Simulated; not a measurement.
# C on Mg(0001): change of the work function, part 3 of 4

How does C on the fcc site change the work function of Mg(0001) as the layer fills?

Plane-wave DFT, PBE, built-in PAW.

So far, work function, upper face (eV): step 2 (the clean slab) 3.79; step 3 (37 atoms, coverage 0.111 ML, cell 3x3) 3.73.

## (4) The covered slab, k-mesh 6×6×1, coverage 0.25 ML

System of this step: C/Mg(0001). The cell holds 17 atoms: 16 Mg and 1 C. Its edges and angles: a = 6.420 Å, b = 6.420 Å, c = 27.098 Å, α = 90.0°, β = 90.0°, γ = 60.0°. Vacuum lies along c.

Another coverage, to see how the dipoles act on each other as their distance changes.

File input.yaml:

```yaml
crystal:
  lattice:
    - [6.4199999999, 0.0, 0.0]
    - [3.21, 5.5598830922, 0.0]
    - [0.0, 0.0, 27.0976354405]
  atoms:
    - { symbol: Mg, position: [0.3333333333, 0.3333333333, 0.3321323006] }
    - { symbol: Mg, position: [0.0, 0.0, 0.4283222433] }
    - { symbol: Mg, position: [0.3333333333, 0.3333333333, 0.5247003011] }
    - { symbol: Mg, position: [0.0, 0.0, 0.621760774] }
    - { symbol: Mg, position: [0.3333333333, 0.8333333333, 0.3321323006] }
    - { symbol: Mg, position: [0.0, 0.5, 0.4283222433] }
    - { symbol: Mg, position: [0.3333333333, 0.8333333333, 0.5247003011] }
    - { symbol: Mg, position: [0.0, 0.5, 0.621760774] }
    - { symbol: Mg, position: [0.8333333333, 0.3333333333, 0.3321323006] }
    - { symbol: Mg, position: [0.5, 0.0, 0.4283222433] }
    - { symbol: Mg, position: [0.8333333333, 0.3333333333, 0.5247003011] }
    - { symbol: Mg, position: [0.5, 0.0, 0.621760774] }
    - { symbol: Mg, position: [0.8333333333, 0.8333333333, 0.3321323006] }
    - { symbol: Mg, position: [0.5, 0.5, 0.4283222433] }
    - { symbol: Mg, position: [0.8333333333, 0.8333333333, 0.5247003011] }
    - { symbol: Mg, position: [0.5, 0.5, 0.621760774] }
    - { symbol: C, position: [0.1666666667, 0.1666666667, 0.6678676994] }
kpoints:
  mp_grid: { grid: [6, 6, 1] }
hamiltonian:
  xc: pbe
scf:
  occupations: { method: fermi_dirac, width: 0.1 }
  convergence: { dr2_threshold: 1.0e-08 }
efield:
  axis: 3
  dipole_correction: true
  ramp_position: 0.97
  ramp_width: 0.06
relax:
  f_tol: 0.02
  max_steps: 60
  constraints: [{ sites: [0, 1, 4, 5, 8, 9, 12, 13] }]
output:
  dos: { projected: true, e_range: [-8, 4] }
  write_potential: true
  write_density: true
  volumetric_format: npy
  elf: true
```

Launch:

```
$ dft run input.yaml --threads 4 --pin off --max-ram 16384MiB --backend cpu --events-out ev --progress --plain --runs-dir out
```

Numbers of over 12 decimals in the logs are rounded to 6 here.

Output:

```text
[...]
Crystal: 17 atoms, lattice volume = 967.235 Å³
Basis set: ecut = 420 eV, 18991 PW (Γ), exchange–correlation on 90×90×384 points (8 copies of the dense FFT grid, shifted against one another)
Bands: 99, of which v1, the nominal top of the filled ones, is band 82 counted from 1 (81 counted from 0)
Symmetry: 6 space group operations
[...]
k-points: 7 of 36 (time reversal used)
[...]
SCF iter   1: F=—  HF=-31025.688731 eV  |F-HF|=—  |Δ(HF+E_count)|=         —  Δρ=3.63e-3  dr2=2.43e0  ethr=1.77e-3  p=-0.325 e·Å  D=-6.08e-2 V/Å  ΔV_dip=1.65 eV  dr2_dipole=1.21e0  V_vac-E_F(+/−)=5.32/3.67 eV  ⟨swp⟩=15.0  Hψ=3925  notcnv=0  defer=4
[...]
SCF iter   8: F=-31025.626253 eV  HF=-31025.626253 eV  |F-HF|=1.96e-9  |Δ(HF+E_count)|=   2.14e-8  Δρ=4.41e-7  dr2=3.04e-9  ethr=6.10e-12  p=-0.238 e·Å  D=-4.45e-2 V/Å  ΔV_dip=1.21 eV  dr2_dipole=2.87e-11  V_vac-E_F(+/−)=4.95/3.75 eV  ⟨swp⟩=13.0  Hψ=4218  notcnv=0
SCF 1 converged in 8 iterations: F = -31025.626253 eV  dr2 = 3.04e-9
[...]
relax step   1: F+E_penalty+E_count = -31025.62625348 eV  Δ(F+E_penalty+E_count) = +0.000e0 eV  max|allowed force component| = 1.437e0 eV/Å  Δτ_max = 0.0000 Å  (8 SCF iters, accepted)
[...]
SCF iter   8: F=-31025.832945 eV  HF=-31025.832945 eV  |F-HF|=2.88e-9  |Δ(HF+E_count)|=   7.16e-8  Δρ=6.02e-7  dr2=9.48e-9  ethr=6.10e-12  p=-0.199 e·Å  D=-3.72e-2 V/Å  ΔV_dip=1.01 eV  dr2_dipole=1.68e-9  V_vac-E_F(+/−)=4.73/3.72 eV  ⟨swp⟩=11.6  Hψ=4134  notcnv=0
SCF 2 converged in 8 iterations: F = -31025.832945 eV  dr2 = 9.48e-9
[...]
relax step   2: F+E_penalty+E_count = -31025.83294537 eV  Δ(F+E_penalty+E_count) = -2.067e-1 eV  max|allowed force component| = 9.577e-1 eV/Å  Δτ_max = 0.1926 Å  (8 SCF iters, accepted)
[...]
SCF iter   8: F=-31025.922929 eV  HF=-31025.922929 eV  |F-HF|=4.79e-9  |Δ(HF+E_count)|=   5.76e-8  Δρ=4.43e-7  dr2=4.07e-9  ethr=6.10e-12  p=-0.162 e·Å  D=-3.03e-2 V/Å  ΔV_dip=0.82 eV  dr2_dipole=9.42e-14  V_vac-E_F(+/−)=4.51/3.69 eV  ⟨swp⟩=12.1  Hψ=4142  notcnv=0
SCF 3 converged in 8 iterations: F = -31025.922929 eV  dr2 = 4.07e-9
relax step   3: F+E_penalty+E_count = -31025.92292867 eV  Δ(F+E_penalty+E_count) = -8.998e-2 eV  max|allowed force component| = 5.265e-1 eV/Å  Δτ_max = 0.1946 Å  (8 SCF iters, accepted)
[... from here on, the SCF cycles and remarks between the steps are left out ...]
relax step   4: F+E_penalty+E_count = -31026.01582692 eV  Δ(F+E_penalty+E_count) = -9.290e-2 eV  max|allowed force component| = 2.602e-1 eV/Å  Δτ_max = 0.1945 Å  (8 SCF iters, accepted)
relax step   5: F+E_penalty+E_count = -31026.07074610 eV  Δ(F+E_penalty+E_count) = -5.492e-2 eV  max|allowed force component| = 3.191e-1 eV/Å  Δτ_max = 0.2000 Å  (8 SCF iters, accepted)
relax step   6: F+E_penalty+E_count = -31026.14960055 eV  Δ(F+E_penalty+E_count) = -7.885e-2 eV  max|allowed force component| = 5.328e-1 eV/Å  Δτ_max = 0.1956 Å  (8 SCF iters, accepted)
relax step   7: F+E_penalty+E_count = -31026.29190587 eV  Δ(F+E_penalty+E_count) = -1.423e-1 eV  max|allowed force component| = 8.628e-1 eV/Å  Δτ_max = 0.1984 Å  (8 SCF iters, accepted)
relax step   8: F+E_penalty+E_count = -31026.52095227 eV  Δ(F+E_penalty+E_count) = -2.290e-1 eV  max|allowed force component| = 1.279e0 eV/Å  Δτ_max = 0.1952 Å  (8 SCF iters, accepted)
relax step   9: F+E_penalty+E_count = -31026.84269033 eV  Δ(F+E_penalty+E_count) = -3.217e-1 eV  max|allowed force component| = 1.632e0 eV/Å  Δτ_max = 0.1951 Å  (8 SCF iters, accepted)
relax step  10: F+E_penalty+E_count = -31027.23458481 eV  Δ(F+E_penalty+E_count) = -3.919e-1 eV  max|allowed force component| = 1.766e0 eV/Å  Δτ_max = 0.1951 Å  (8 SCF iters, accepted)
relax step  11: F+E_penalty+E_count = -31027.64178113 eV  Δ(F+E_penalty+E_count) = -4.072e-1 eV  max|allowed force component| = 1.516e0 eV/Å  Δτ_max = 0.1941 Å  (7 SCF iters, accepted)
relax step  12: F+E_penalty+E_count = -31027.95806283 eV  Δ(F+E_penalty+E_count) = -3.163e-1 eV  max|allowed force component| = 8.475e-1 eV/Å  Δτ_max = 0.1966 Å  (7 SCF iters, accepted)
relax step  13: F+E_penalty+E_count = -31028.09704390 eV  Δ(F+E_penalty+E_count) = -1.390e-1 eV  max|allowed force component| = 3.177e-1 eV/Å  Δτ_max = 0.2000 Å  (7 SCF iters, accepted)
relax step  14: F+E_penalty+E_count = -31028.12181545 eV  Δ(F+E_penalty+E_count) = -2.477e-2 eV  max|allowed force component| = 3.990e-2 eV/Å  Δτ_max = 0.1200 Å  (7 SCF iters, accepted)
relax step  15: F+E_penalty+E_count = -31028.12240663 eV  Δ(F+E_penalty+E_count) = -5.912e-4 eV  max|allowed force component| = 3.342e-2 eV/Å  Δτ_max = 0.0198 Å  (7 SCF iters, accepted)
SCF iter   1: F=—  HF=-31028.122850 eV  |F-HF|=—  |Δ(HF+E_count)|=         —  Δρ=1.19e-4  dr2=3.66e-4  ethr=1.54e-6  p=0.012 e·Å  D=2.25e-3 V/Å  ΔV_dip=-0.06 eV  dr2_dipole=2.00e-5  V_vac-E_F(+/−)=3.69/3.75 eV  ⟨swp⟩=3.0  Hψ=1163  notcnv=0  defer=1
[...]
SCF iter   5: F=-31028.122813 eV  HF=-31028.122813 eV  |F-HF|=1.76e-9  |Δ(HF+E_count)|=   6.06e-8  Δρ=5.30e-7  dr2=5.11e-9  ethr=6.10e-12  p=0.012 e·Å  D=2.23e-3 V/Å  ΔV_dip=-0.06 eV  dr2_dipole=8.03e-11  V_vac-E_F(+/−)=3.69/3.75 eV  ⟨swp⟩=9.6  Hψ=3903  notcnv=0
SCF 16 converged in 5 iterations: F = -31028.122813 eV  dr2 = 5.11e-9
relax step  16: F+E_penalty+E_count = -31028.12281281 eV  Δ(F+E_penalty+E_count) = -4.062e-4 eV  max|allowed force component| = 1.408e-3 eV/Å  Δτ_max = 0.0047 Å  (5 SCF iters, accepted)
[...]
SCF converged after 5 iterations
Free energy (F): -31028.122813 eV
[...]
Internal energy: -31027.832039 eV  (E = F + TS)
E sigma→0 (E₀):  -31027.977426 eV
Entropy (-TS):   -0.290774 eV (-17.104 meV/atom)
Fermi energy:    -0.034326 eV
Dipole field:    D = 0.002229 V/Å  (p = 0.011914 e·Å, saw-weighted, corrected)
Work function:   Φ+ = 3.6921 eV   Φ− = 3.7525 eV
[...]
--- Forces (eV/Å), atoms counted from 1 ---
  atom   1  Mg    -0.01339866    -0.00773572    -0.04918308
  atom   2  Mg     0.04724172     0.02727502     0.00028234
  atom   3  Mg     0.00042800     0.00024711    -0.00140788
  atom   4  Mg    -0.00011993    -0.00006924     0.00121490
  atom   5  Mg     0.00000000     0.01547144    -0.04918308
  atom   6  Mg    -0.00000000    -0.05455004     0.00028234
  atom   7  Mg    -0.00000000    -0.00049421    -0.00140788
  atom   8  Mg     0.00000000     0.00013849     0.00121490
  atom   9  Mg     0.01339866    -0.00773572    -0.04918308
  atom  10  Mg    -0.04724172     0.02727502     0.00028234
  atom  11  Mg    -0.00042800     0.00024711    -0.00140788
  atom  12  Mg     0.00011993    -0.00006924     0.00121490
  atom  13  Mg     0.00000000    -0.00000000    -0.02192723
  atom  14  Mg    -0.00000000     0.00000000     0.17128728
  atom  15  Mg     0.00000000     0.00000000    -0.00093366
  atom  16  Mg     0.00000000    -0.00000000    -0.00045839
  atom  17  C      0.00000000     0.00000000    -0.00065830
  max |Σ_I F_I| component: 2.86e-5 eV/Å
--- Band table (eV; the first three rows and the last of 7) ---
  k-point 0: bands = [... 78 lower, -1.1584, -1.1584, -1.0218, -0.9474, 0.0130, 0.0130, 0.2641, 0.2641, ... 13 higher]
  k-point 1: bands = [... 78 lower, -0.8863, -0.7680, -0.7525, -0.2709, -0.2655, -0.1652, 0.3700, 0.7371, ... 13 higher]
  k-point 2: bands = [... 78 lower, -1.0043, -0.4650, -0.4232, -0.0810, 0.2691, 0.3760, 0.6516, 1.0514, ... 13 higher]
  k-point 6: bands = [... 78 lower, -1.1417, -0.1912, -0.1469, 0.0381, 0.1848, 0.4413, 0.4594, 0.6860, ... 13 higher]
--- Relaxed structure (16 steps of the walk, 16 accepted, 0 SCFs on fresh bases) ---
  F+E_penalty+E_count = -31028.12281281 eV   max|allowed force component| = 1.408e-3 eV/Å
  atoms:
    - { symbol: Mg, position: [0.333333, 0.333333, 0.332132] }
    - { symbol: Mg, position: [2.6667121670171395e-17, 2.6667121670171398e-17, 0.428322] }
    - { symbol: Mg, position: [0.330697, 0.330697, 0.527964] }
    - { symbol: Mg, position: [-0.00300364, -0.00300364, 0.618724] }
    - { symbol: Mg, position: [0.333333, 0.833333, 0.332132] }
    - { symbol: Mg, position: [5.551115123125783e-17, 0.500000, 0.428322] }
    - { symbol: Mg, position: [0.330697, 0.838605, 0.527964] }
    - { symbol: Mg, position: [-0.00300364, 0.506007, 0.618724] }
    - { symbol: Mg, position: [0.833333, 0.333333, 0.332132] }
    - { symbol: Mg, position: [0.500000, 2.66671216701714e-17, 0.428322] }
    - { symbol: Mg, position: [0.838605, 0.330697, 0.527964] }
    - { symbol: Mg, position: [0.506007, -0.00300364, 0.618724] }
    - { symbol: Mg, position: [0.833333, 0.833333, 0.332132] }
    - { symbol: Mg, position: [0.5, 0.500000, 0.428322] }
    - { symbol: Mg, position: [0.833333, 0.833333, 0.520672] }
    - { symbol: Mg, position: [0.5, 0.500000, 0.627922] }
    - { symbol: C, position: [0.166667, 0.166667, 0.576608] }
```

The job ended after 3.7 min (4 threads of Arm Neoverse V1, shared host; peak memory 2.3 GiB).

Relaxation path:

| step | energy less that of the first step (eV) | largest force component (eV/Å) |
| --- | --- | --- |
| 1 | 0.0000 | 1.4368 |
| 2 | -0.2067 | 0.9577 |
| 3 | -0.2967 | 0.5265 |
| 4 | -0.3896 | 0.2602 |
| 5 | -0.4445 | 0.3191 |
| 6 | -0.5233 | 0.5328 |
| 7 | -0.6657 | 0.8628 |
| 8 | -0.8947 | 1.2794 |
| 9 | -1.2164 | 1.6324 |
| 10 | -1.6083 | 1.7665 |
| 11 | -2.0155 | 1.5162 |
| 12 | -2.3318 | 0.8475 |
| 13 | -2.4708 | 0.3177 |
| 14 | -2.4956 | 0.0399 |
| 15 | -2.4962 | 0.0334 |
| 16 | -2.4966 | 0.0014 |

Forces are held to the 6 operations that the run works with; a distortion that breaks them can't arise in this run.

The atoms that moved most (Å):

| atom | dx | dy | dz | length |
| --- | --- | --- | --- | --- |
| C17 | 0.000 | 0.000 | -2.473 | 2.473 |
| Mg16 | 0.000 | 0.000 | 0.167 | 0.167 |
| Mg15 | 0.000 | 0.000 | -0.109 | 0.109 |
| Mg7 | 0.000 | 0.029 | 0.088 | 0.093 |
| Mg11 | 0.025 | -0.015 | 0.088 | 0.093 |
| Mg3 | -0.025 | -0.015 | 0.088 | 0.093 |
| Mg12 | 0.029 | -0.017 | -0.082 | 0.089 |
| Mg8 | 0.000 | 0.033 | -0.082 | 0.089 |

The relaxed structure:

```
Mg C
1.0
     6.42000    0.00000    0.00000
     3.21000    5.55988    0.00000
     0.00000    0.00000   27.09764
Mg C
16 1
Cartesian
  3.2100 1.8533 9.0000
  0.0000 0.0000 11.6065
  3.1846 1.8386 14.3066
  -0.0289 -0.0167 16.7660
  4.8150 4.6332 9.0000
  1.6050 2.7799 11.6065
  4.8150 4.6625 14.3066
  1.6050 2.8133 16.7660
  6.4200 1.8533 9.0000
  3.2100 0.0000 11.6065
  6.4454 1.8386 14.3066
  3.2389 -0.0167 16.7660
  8.0250 4.6332 9.0000
  4.8150 2.7799 11.6065
  8.0250 4.6332 14.1090
  4.8150 2.7799 17.0152
  1.6050 0.9266 15.6247
```

Numbers from this step:

```yaml
energy_at_zero_smearing: -31027.9774 eV
work_function_upper_face: 3.692 eV
work_function_lower_face: 3.753 eV
dipole_along_the_normal: 0.01191 e·Å
step_between_the_vacuum_levels: -0.06040 eV
```

The density of states has structure finer than the step of the table below, so its rows give means over 0.5 eV, whole bins alone (the curve runs from -8 to 1.98 eV). Peaks (eV: height): -5.05: 31.8, -3.58: 20.7, -1.44: 22.7, -1.08: 22.7, -0.06: 19.7, 0.12: 20.4, 0.48: 20.8.

The density of states by energy, zero at the Fermi level; means over each step:

energy (eV), density of states (states/eV a cell) and a bar:
```
     -7.0        0.0 
     -6.5        0.1 
     -6.0        1.7 #####
     -5.5        2.0 ######
     -5.0        3.8 ############
     -4.5        4.5 ##############
     -4.0        4.3 #############
     -3.5        5.9 ##################
     -3.0        5.4 ################
     -2.5        5.9 ##################
     -2.0        5.4 ################
     -1.5        8.2 #########################
     -1.0        7.7 #######################
     -0.5        6.2 ###################
      0.0        9.9 ##############################
      0.5        6.2 ###################
      1.0        8.4 ##########################
      1.5        9.3 ############################
```

Projected DOS per atom over height of the atomic layer and energy from the Fermi level. Layers: Mg4 Mg4 Mg4 C Mg4 from below.

Ten even steps from '0' (0.00 states/eV) to '9' (1.46 states/eV), each cell a mean:
```
00010
00021
10020
00020
11131
00031
11141
22161
11192
22161
11161
21191
12191
11141
11121
11231
01100
01000
00000
00000
00000
00000
```
Columns: height of the atomic layer (Å) from 9 to 16.8 (not evenly spaced); rows upwards: energy from the Fermi level (eV) from -7.96 to 1.95.

Electrostatic potential energy in the ca plane at fractional y = 0.000, with atoms of Mg within 0.2 Å of it. With pseudopotentials it is smooth inside the atoms' cores, unlike the true potential.

Ten even steps from '0' (-50 eV) to '9' (4 eV), each cell a mean:
```
99999999998600168999999986001689999999999999
99999999999854689999999998545789999999999999
99999888999988899998889999888999999999999999
99998888999999999988889999999999999999999999
99998888999999999988889999999999999999999999
99999888999988899998889999888899999999999999
99999999999854689999999997535789999999999999
99999999998610168999999986001689999999999999
99999999998500058999999986000589999999999999
99999999998731378999999997313789999999999999
99999989999877789999899998877899999999999999
99998888999998999998888999999999999999999999
99998878999999999998788999999999999999999999
99998888999998999998888999999999999999999999
99999989999877789999899998877899999999999999
99999999998731378999999997313789999999999999
99999999998500058999999985000589999999999999
```
Columns run along c (16.0 Å, from fractional 0.26 to 0.85 of the cell; values clipped at the 3rd and 97th percentile), rows up along a (6.4 Å). Atoms in or near the plane, at fractional coordinates: Mg at (0.43, 0.00), Mg at (0.62, 0.00), Mg at (0.43, 0.50), Mg at (0.62, 0.51).

ELF in the ca plane at fractional y = 0.000, with atoms of Mg within 0.2 Å of it. It is the smooth field of the valence electrons, not physical close to the nuclei.

Values, 9 rows by 16 columns, each cell a mean:
```
0.37 0.69 0.64 0.44 0.24 0.21 0.55 0.48 0.34 0.22 0.22 0.32 0.13 0.01 0.00 0.00
0.35 0.40 0.17 0.45 0.34 0.38 0.40 0.15 0.47 0.36 0.42 0.50 0.14 0.01 0.00 0.00
0.35 0.34 0.10 0.43 0.45 0.46 0.36 0.10 0.47 0.47 0.56 0.52 0.14 0.01 0.00 0.00
0.37 0.66 0.56 0.45 0.19 0.20 0.54 0.44 0.37 0.18 0.19 0.36 0.13 0.01 0.00 0.00
0.38 0.72 0.71 0.42 0.28 0.25 0.53 0.43 0.30 0.25 0.27 0.23 0.11 0.01 0.00 0.00
0.37 0.58 0.42 0.47 0.17 0.22 0.46 0.23 0.56 0.30 0.14 0.25 0.08 0.01 0.00 0.00
0.36 0.30 0.08 0.43 0.52 0.53 0.34 0.07 0.65 0.67 0.39 0.25 0.06 0.01 0.00 0.00
0.37 0.49 0.29 0.47 0.22 0.28 0.43 0.17 0.60 0.40 0.17 0.25 0.08 0.01 0.00 0.00
0.38 0.71 0.69 0.42 0.27 0.23 0.52 0.40 0.34 0.24 0.25 0.22 0.11 0.01 0.00 0.00
```
Columns run along c (16.0 Å, from fractional 0.26 to 0.85 of the cell), rows up along a (6.4 Å). Atoms in or near the plane, at fractional coordinates: Mg at (0.43, 0.00), Mg at (0.62, 0.00), Mg at (0.43, 0.50), Mg at (0.62, 0.51).

Valence density in the ca plane at fractional y = 0.000, with atoms of Mg within 0.2 Å of it. It is the smooth field of the valence electrons, not physical close to the nuclei.

Values in units of 1e0 e/Å³, 9 rows by 16 columns, each cell a mean:
```
0.0 0.1 0.1 0.1 4.1 2.1 0.1 0.1 0.1 3.5 3.5 0.0 0.0 0.0 0.0 0.0
0.0 0.1 0.1 0.1 0.1 0.1 0.1 0.1 0.1 0.1 0.1 0.0 0.0 0.0 0.0 0.0
0.0 0.1 0.1 0.1 0.1 0.1 0.1 0.1 0.1 0.1 0.1 0.0 0.0 0.0 0.0 0.0
0.0 0.1 0.1 0.1 1.9 1.0 0.1 0.1 0.1 1.7 1.7 0.0 0.0 0.0 0.0 0.0
0.0 0.1 0.1 0.1 9.4 4.8 0.1 0.1 0.1 6.9 7.0 0.0 0.0 0.0 0.0 0.0
0.0 0.1 0.1 0.1 0.5 0.3 0.1 0.1 0.2 0.4 0.3 0.0 0.0 0.0 0.0 0.0
0.0 0.1 0.1 0.1 0.1 0.1 0.1 0.2 0.4 0.3 0.1 0.0 0.0 0.0 0.0 0.0
0.0 0.1 0.1 0.1 0.2 0.1 0.1 0.1 0.3 0.3 0.1 0.0 0.0 0.0 0.0 0.0
0.0 0.1 0.1 0.1 7.6 3.9 0.1 0.1 0.1 5.3 5.4 0.0 0.0 0.0 0.0 0.0
```
Columns run along c (16.0 Å, from fractional 0.26 to 0.85 of the cell), rows up along a (6.4 Å). Atoms in or near the plane, at fractional coordinates: Mg at (0.43, 0.00), Mg at (0.62, 0.00), Mg at (0.43, 0.50), Mg at (0.62, 0.51).

The relaxation took 16 steps and lowered the energy by 2.5 eV; the largest force on the free atoms ends at 0.0014 eV/Å.

By hand: a sheet of dipoles makes a step −p/(ε₀A) in the electron's potential. With e/ε₀ = 180.95 V·Å, p = 0.01191 e·Å and A = 35.69 Å², that is −180.95 × (0.01191) / 35.69 = -0.060 eV, and the two vacuum levels of the run differ by -0.060 eV.

The covered face has 3.69 eV, -0.10 eV against the clean one; the bare back face has moved by -0.04 eV, a measure of how thin the slab is. The added atoms end 1.4 Å under the highest substrate atom on average, so this is no overlayer any more.

[end of part 3 of 4]

[Logs are printed without paths, hosts, clocks, repeated set-up lines and the standing remarks that a program may print on its own settings, such as how far it seeks lower states.]

[Hosts, paths, dates, database ids (printed as entryN), source tags and the programs' standing remarks are cut or masked in the printed files.]

[Maps of the electrostatic potential energy from the program leave out the sawtooth potential of an applied field or a dipole correction, so their vacuum need not be flat; planar profiles and work functions include it.]

[The density of states shown here was stored with 400 of the rows of the run's finer table, so its peaks can read low, often by over a quarter, or be missed, and its means over a window can be off by a tenth or more.]
